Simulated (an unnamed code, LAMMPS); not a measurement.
# How settings change the result for liquid Li2CO3 at 1100 K (114 atoms), part 2 of 2

One fixed geometry of liquid Li2CO3 at 1100 K (114 atoms) is solved on a ladder of settings. A setting counts as converged where the r.m.s. difference of forces stays under 1 % of the r.m.s. force.

unnamed code; Kohn-Sham DFT, PBE, PAW (set soft_2), plane waves.

The cell: 19 C, 57 O and 38 Li. The starting topology of bonds comes from the classical model. Only the Γ point is sampled, in a cell whose shortest periodic width is 11 Å.

So far. Step 8 (Cutoff 300 eV): Forces differ from the reference by 110 meV/Å r.m.s., 4.2 % of their size, over a tolerance of 1 %; the energy by +256 meV/atom and the pressure by +0.65 GPa. The setting is coarser than the default on purpose. Step 9 (Support functions medium): Forces differ from the reference by 6.3 meV/Å r.m.s., 0.24 % of their size, well within a tolerance of 1 %; the energy by -5.0 meV/atom and the pressure by -0.032 GPa.

### 11. What the reference run shows

With the settings judged, the reference run is read for its physics.

Neighbours are counted within 2.58 Å (O-Li), 1.73 Å (O-C).

Length of the force by element and coordination:

```tsv
element	coordination	atoms	mean length of the force (eV/Å)	spread	least	most
C	all	19	5.10	2.39	1.55	9.38
Li	all	38	0.772	0.362	0.169	1.48
Li	2	2	0.495	0.0697	0.425	0.564
Li	3	5	0.459	0.190	0.169	0.686
Li	4	14	0.840	0.348	0.402	1.48
Li	5	17	0.841	0.369	0.194	1.38
O	all	57	4.51	2.98	0.837	14.8
O	2	2	4.67	1.54	3.13	6.21
O	3	15	4.51	3.37	1.08	14.8
O	4	32	4.39	2.90	0.837	12.5
O	5	8	4.96	2.72	1.41	10.7
```

Intrinsic-atomic-orbital charges by element and coordination:

```tsv
element	coordination	atoms	mean charge (e)	spread	least	most
C	all	19	0.611	0.026	0.545	0.666
Li	all	38	0.774	0.0175	0.748	0.828
Li	2	2	0.816	0.0129	0.803	0.828
Li	3	5	0.788	0.0179	0.767	0.818
Li	4	14	0.771	0.0136	0.748	0.794
Li	5	17	0.768	0.011	0.750	0.790
O	all	57	-0.720	0.0439	-0.806	-0.633
O	2	2	-0.681	0.0063	-0.688	-0.675
O	3	15	-0.701	0.0449	-0.784	-0.633
O	4	32	-0.731	0.0402	-0.806	-0.645
O	5	8	-0.719	0.0436	-0.771	-0.655
```

States in the cell by windows of 1 eV, zero at the Fermi level; the larger projections on atomic orbitals stand beside the total:

```tsv
from (eV)	to (eV)	total	O p	Li s	C p	O s
-10	-9	22.8	13.1	1.0	2.0	4.9
-9	-8	51.1	31.8	1.3	9.2	7.2
-8	-7	59.8	38.2	0.9	12.6	7.1
-7	-6	9.5	6.3	0.1	1.7	1.3
-6	-5	5.1	4.8	0.2	0.0	0.0
-5	-4	48.4	45.8	1.3	0.2	0.3
-4	-3	66.2	63.5	1.1	0.3	0.3
-3	-2	45.2	43.9	0.4	0.1	0.1
-2	-1	18.5	18.1	0.1	0.0	0.0
-1	0	6.7	6.5	0.0	0.0	0.0
0	1	4.0	1.6	0.4	1.3	0.1
1	2	0.1	0.0	0.1	0.0	0.0
2	3	9.3	1.8	3.7	1.9	0.6
3	4	25.4	7.0	5.9	7.6	0.9
4	5	21.7	3.8	7.8	4.0	1.1
```

Between -26 and -10 eV lie 123 more states.

The stored curve holds about 456 of the 532 electrons; the rest, give or take the few that broadening carries across the Fermi level, lie in deeper levels below its range.

The levels nearest the highest filled one (over half full), pooled over k-points and spins:

```tsv
level less the highest filled one (eV)	occupation
-0.646	2
-0.563	2
-0.395	2
-0.312	2
-0.134	2
0	2
1.21	0
1.35	0
2.71	0
3.13	0
3.37	0
3.53	0
```

Electrostatic potential energy in the ac plane at fractional y = 0.359, with atoms of C and O and Li within 0.2 Å of it. With pseudopotentials it is smooth inside the atoms' cores, unlike the true potential.

Ten even steps from '0' (-43 eV) to '9' (8 eV), each cell a mean:
```
8201699999830379998887899999999
6204899999600189998731379999998
2003899999832499998610068999976
4113479999998999998510479999976
8761028999999999996101799999999
9983138999999888897202899998899
9998789999999878899878999998889
9999999999999888899999999998889
9887899999999999998889998668999
9865789999889999888899993005999
9987889998778998778999994104899
9999999999988899999999998667789
9999999999998899999999999988899
9999899999999999999976689999999
9997666899999999999852369999999
9998400389888999999863479999999
9998300278755899999988899999999
9998743688522699999999999999999
9999976798644799999999999899999
9999998999988999999999999999999
9999999999998899988789999999999
9999999999976578863368999999999
9978999999840048863358999999999
9412799999840048886688999999999
```
Columns run along a (10.9 Å; values clipped at the 3rd and 97th percentile), rows up along c (10.9 Å). Atoms in or near the plane, at fractional coordinates: C at (0.41, 0.03), O at (0.39, 0.92), C at (0.69, 0.89), O at (0.65, 0.79), O at (0.82, 0.58), C at (0.19, 0.32), C at (0.05, 0.88), O at (0.14, 0.79), O at (0.08, 0.99), Li at (0.38, 0.26), Li at (0.69, 0.37), Li at (0.60, 0.07).

Valence density in the ac plane at fractional y = 0.359, with atoms of C and O and Li within 0.2 Å of it. It is the smooth field of the valence electrons, not physical close to the nuclei.

Values in e/Å³, 13 rows by 16 columns, each cell a mean:
```
1.7 3.9 0.8 0.1 0.1 1.7 4.6 1.0 0.1 0.1 0.7 1.0 0.2 0.0 0.1 0.3
1.7 1.7 0.8 0.2 0.1 1.1 2.6 0.5 0.1 0.3 1.7 1.5 0.3 0.1 0.4 1.3
0.5 2.3 4.9 0.8 0.0 0.0 0.1 0.1 0.1 1.3 5.4 1.7 0.1 0.0 0.2 0.5
0.1 0.7 1.3 0.3 0.0 0.0 0.0 0.1 0.1 0.4 1.5 0.5 0.1 0.1 0.1 0.1
0.0 0.1 0.1 0.0 0.1 0.3 0.1 0.1 0.2 0.2 0.1 0.1 0.6 1.5 0.3 0.1
0.1 0.3 0.1 0.0 0.3 1.0 0.4 0.2 0.9 0.6 0.1 0.1 2.2 5.2 1.1 0.2
0.1 0.1 0.1 0.0 0.1 0.3 0.2 0.2 0.3 0.2 0.0 0.1 0.3 0.8 0.5 0.1
0.1 0.5 0.8 0.3 0.1 0.0 0.0 0.1 0.1 0.1 0.7 2.0 0.1 0.2 0.1 0.0
0.1 0.4 1.4 1.4 0.5 0.1 0.1 0.2 0.3 0.1 0.8 2.1 0.1 0.1 0.0 0.0
0.0 0.1 0.9 1.6 0.4 1.7 3.4 0.1 0.1 0.1 0.0 0.1 0.5 0.5 0.1 0.0
0.0 0.0 0.3 0.8 0.3 0.2 0.3 0.2 0.1 0.0 0.0 0.1 0.3 0.4 0.1 0.0
0.1 0.1 0.1 0.1 0.1 0.2 0.8 0.9 0.3 1.7 0.8 0.0 0.0 0.0 0.0 0.0
1.1 2.8 0.6 0.0 0.0 0.5 1.7 1.1 0.2 1.8 0.9 0.2 0.1 0.0 0.0 0.1
```
Columns run along a (10.9 Å), rows up along c (10.9 Å). Atoms in or near the plane, at fractional coordinates: C at (0.41, 0.03), O at (0.39, 0.92), C at (0.69, 0.89), O at (0.65, 0.79), O at (0.82, 0.58), C at (0.19, 0.32), C at (0.05, 0.88), O at (0.14, 0.79), O at (0.08, 0.99), Li at (0.38, 0.26), Li at (0.69, 0.37), Li at (0.60, 0.07).

Mean intrinsic-atomic-orbital charges: C +0.61, Li +0.77, O -0.72 e.

### 12. Structure statistics

These statistics describe the geometry on which the runs were made.

Density 1.79 g/cm³, 11.41 Å³ an atom.

g(r), total and by pair (bins of 0.2 Å):

```tsv
r (Å)	total	O-O	O-Li	O-C	Li-Li	Li-C	C-C
1.10	0.35	0.00	0.00	2.11	0.00	0.00	0.00
1.30	2.50	0.00	0.00	15.03	0.00	0.00	0.00
1.50	0.00	0.00	0.00	0.00	0.00	0.00	0.00
1.70	0.03	0.00	0.08	0.00	0.00	0.00	0.00
1.90	0.93	0.17	2.66	0.00	0.00	0.00	0.00
2.10	1.63	2.27	2.99	0.00	0.00	0.61	0.00
2.30	1.19	1.44	1.85	0.00	0.13	1.75	0.00
2.50	0.63	0.00	1.03	0.00	1.00	1.60	0.00
2.70	0.69	0.26	0.69	0.00	0.80	2.79	0.00
2.90	0.77	0.98	0.71	0.11	0.85	1.62	0.00
3.10	0.92	1.10	0.59	0.34	1.11	2.38	0.00
3.30	1.20	1.38	0.92	1.04	1.77	1.52	0.28
3.50	0.95	1.12	0.83	0.97	1.11	0.77	0.72
3.70	1.11	1.17	0.98	1.71	1.47	0.37	0.41
3.90	1.08	1.03	1.15	1.34	1.17	0.52	0.95
4.10	1.09	1.02	0.98	1.82	0.90	0.43	1.92
4.30	1.04	0.92	1.00	1.34	1.05	0.62	2.46
4.50	0.99	0.89	0.90	1.27	0.99	0.68	2.68
4.70	1.02	1.09	1.12	0.96	0.91	0.61	1.79
4.90	0.95	1.02	1.05	0.80	0.78	0.90	1.08
5.10	1.03	1.25	0.97	0.99	0.87	1.02	0.77
5.30	1.01	1.10	0.93	1.06	0.99	0.97	1.13
```

Bonds by pair of elements; cutoffs follow the first minimum of g(r), held within bounds set by covalent radii, and pairs that aren't listed don't count as bonded:

```tsv
pair A-B	cutoff (Å)	bonds	mean length (Å)	spread (Å)	shortest (Å)	B about A	A about B
O-Li	2.58	160	2.15	0.195	1.77	2.81	4.21
O-C	1.73	57	1.26	0.051	1.14	1	3
```

How many atoms have how many bonded neighbours:

```tsv
element	mean	2	3	4	5
C	3	0	19	0	0
Li	4.21	2	5	14	17
O	3.81	2	15	32	8
```

Bond angles, per cent of each kind in bins of 5°:

```tsv
angle (°)	O-Li-O	C-O-Li	Li-O-Li	O-C-O
45–50	0.7	0.0	0.0	0.0
50–55	2.2	0.0	0.0	0.0
55–60	2.9	0.0	0.0	0.0
60–65	3.7	1.9	0.6	0.0
65–70	1.8	1.2	3.1	0.0
70–75	1.5	2.5	2.5	0.0
75–80	2.9	3.1	9.4	0.0
80–85	5.9	11.3	8.8	0.0
85–90	4.4	5.6	8.2	0.0
90–95	8.9	11.9	10.7	0.0
95–100	8.9	6.2	5.7	0.0
100–105	11.1	4.4	4.4	0.0
105–110	7.8	4.4	10.7	8.8
110–115	3.3	5.6	3.1	28.1
115–120	5.5	5.0	5.0	22.8
120–125	5.5	7.5	5.7	24.6
125–130	3.3	5.0	5.7	14.0
130–135	4.8	5.0	1.9	1.8
135–140	2.9	1.9	2.5	0.0
140–145	1.8	3.8	2.5	0.0
145–150	3.7	7.5	3.1	0.0
150–155	2.2	0.0	1.3	0.0
155–160	1.8	2.5	2.5	0.0
160–165	1.5	1.9	0.6	0.0
165–170	0.7	1.9	1.3	0.0
170–175	0.0	0.0	0.6	0.0
```

Bond angles (no mean is given where the spread exceeds 20°):

```tsv
angle	count	mean (°)	spread (°)
O-Li-O	271	-	-
C-O-Li	160	-	-
Li-O-Li	159	-	-
O-C-O	57	118	6
```

Bond length by coordination (bonds to H left out):

```tsv
element	coordination	atoms	mean bond length (Å)
Li	2	2	2.17
Li	3	5	2.11
Li	4	14	2.12
Li	5	17	2.19
O	2	2	1.59
O	3	15	1.82
O	4	32	1.93
O	5	8	2.05
```

For some of the pairs, g(r) has its first main peak near 2.2 Å (O-O), 2.0 Å (O-Li) and 1.3 Å (O-C). With the cutoffs above, all C atoms have 3, 45 % of Li atoms have 5 and 56 % of O atoms have 4 bonded neighbours.

A closer look about O28, which has 5 bonded neighbours where the commonest count for O is 4: 11 atoms, nearest first, numbered in the order of the input, with positions taken from that point.

```tsv
atom	x	y	z	distance (Å)	bonds	intrinsic-atomic-orbital charge (e)	Fx	Fy	Fz (eV/Å)
O28	0.00	0.00	0.00	0.00	5	-0.67	1.82	-2.64	2.31
C25	0.14	-0.20	-1.25	1.28	3	0.55	-3.10	7.84	-1.10
Li81	1.94	0.43	0.04	1.99	3	0.79	0.27	0.54	-0.32
O27	-1.06	0.07	-1.87	2.15	4	-0.74	0.85	-2.71	-1.28
O26	1.18	0.34	-1.84	2.21	5	-0.69	0.89	-2.60	-0.67
Li105	-0.57	0.99	1.90	2.22	5	0.78	-1.15	-0.27	-0.29
Li77	-0.58	-2.10	0.55	2.25	5	0.78	0.80	0.12	0.72
Li103	-0.68	2.38	-0.44	2.52	5	0.78	-0.40	0.08	-0.06
Li89	-2.50	-0.56	-0.38	2.59	4	0.75	-0.06	0.51	0.31
O59	-2.23	1.31	0.57	2.65	4	-0.69	7.74	-9.58	1.94
O70	-1.44	-1.09	1.96	2.66	4	-0.70	2.63	1.52	-1.84
```

The column of bonds counts only the pairs O-Li within 2.58 Å, O-C within 1.73 Å; other neighbours, such as metal atoms beside each other in a compound, aren't counted, and periodic images can show an atom twice.

### 13. Summary of results

- free energy per atom: -394.1154 eV/atom
- pressure: 7.846 GPa
- r.m.s. force component: 2.592 eV/Å
- gap (highest filled to lowest empty level): 1.21 eV
- wall time of the 7 DFT runs: 14 min

What this shows: No finished run tests a higher cutoff or a denser k-mesh on its own, so convergence there is open. Of the numerical variants, support functions medium (0.24 %) and support functions low (0.24 %) stay within 1 % of the reference; cutoff 300 eV (4.2 %) and cutoff 250 eV (10 %) lie over 1 %. Among the changes of functional, dispersion, potentials or spin set against this reference, functional LDA moves the forces most, by 312 meV/Å r.m.s. (12 %). At 114 atoms the fastest of the runs at a preset level, support functions low, takes roughly 6.6 times the time of plane waves (whose run also made extra analyses, so the like-for-like ratio is larger), in 13 SCF cycles against 11. Differences between support functions and plane waves include what basis error the plane-wave run still has.

Between filled and empty levels lie 1.21 eV (at Γ alone); a semilocal functional tends to put such gaps too low. In a disordered cell it changes from sample to sample and from frame to frame. With the cutoffs above, all C atoms have 3, 45 % of Li atoms have 5 and 56 % of O atoms have 4 bonded neighbours.

Caveats: The force components of 2.6 eV/Å r.m.s. come partly from thermal motion and partly from the difference between the classical potential and DFT. The stress is far from hydrostatic: its diagonal is 6.4, 6.7, 10.5 GPa, compression counted positive. The pressure of 7.8 GPa is that of one thermal frame, in which the classical model's bond lengths enter as well as the volume, without the kinetic term.

Measured cost of this study's runs, whether or not they are used above (Li2CO3, 114 atoms), on shared hosts:

| program | run | level | k-mesh | cutoff | hardware | wall time |
| --- | --- | --- | --- | --- | --- | --- |
| unnamed code | SCF and DOS | PBE | 1×1×1 | 420 eV | 4 threads of Arm Neoverse N1 | 44 s |
| unnamed code | SCF and DOS | PBE, low-accuracy support functions | 1×1×1 | 420 eV | 4 threads of Arm Neoverse N1 | 4.8 min |
| unnamed code | SCF and DOS (altered settings) | PBE | 1×1×1 | 250 eV | 4 threads of Arm Neoverse N1 | 24 s |
| unnamed code | SCF and DOS | r2SCAN | 1×1×1 | 500 eV | 4 threads of Arm Neoverse N1 | 96 s |
| unnamed code | SCF and DOS | LDA | 1×1×1 | 420 eV | 4 threads of Arm Neoverse N1 | 38 s |
| unnamed code | SCF and DOS (altered settings) | PBE | 1×1×1 | 300 eV | 4 threads of Arm Neoverse N1 | 26 s |
| unnamed code | SCF and DOS | PBE, medium-accuracy support functions | 1×1×1 | 464 eV | 4 threads of Arm Neoverse N1 | 5.3 min |

[Logs are printed without paths, hosts, clocks, repeated set-up lines and the standing remarks that a program may print on its own settings, such as how far it seeks lower states.]

[Hosts, paths, dates, database ids (printed as entryN), source tags and the programs' standing remarks are cut or masked in the printed files.]
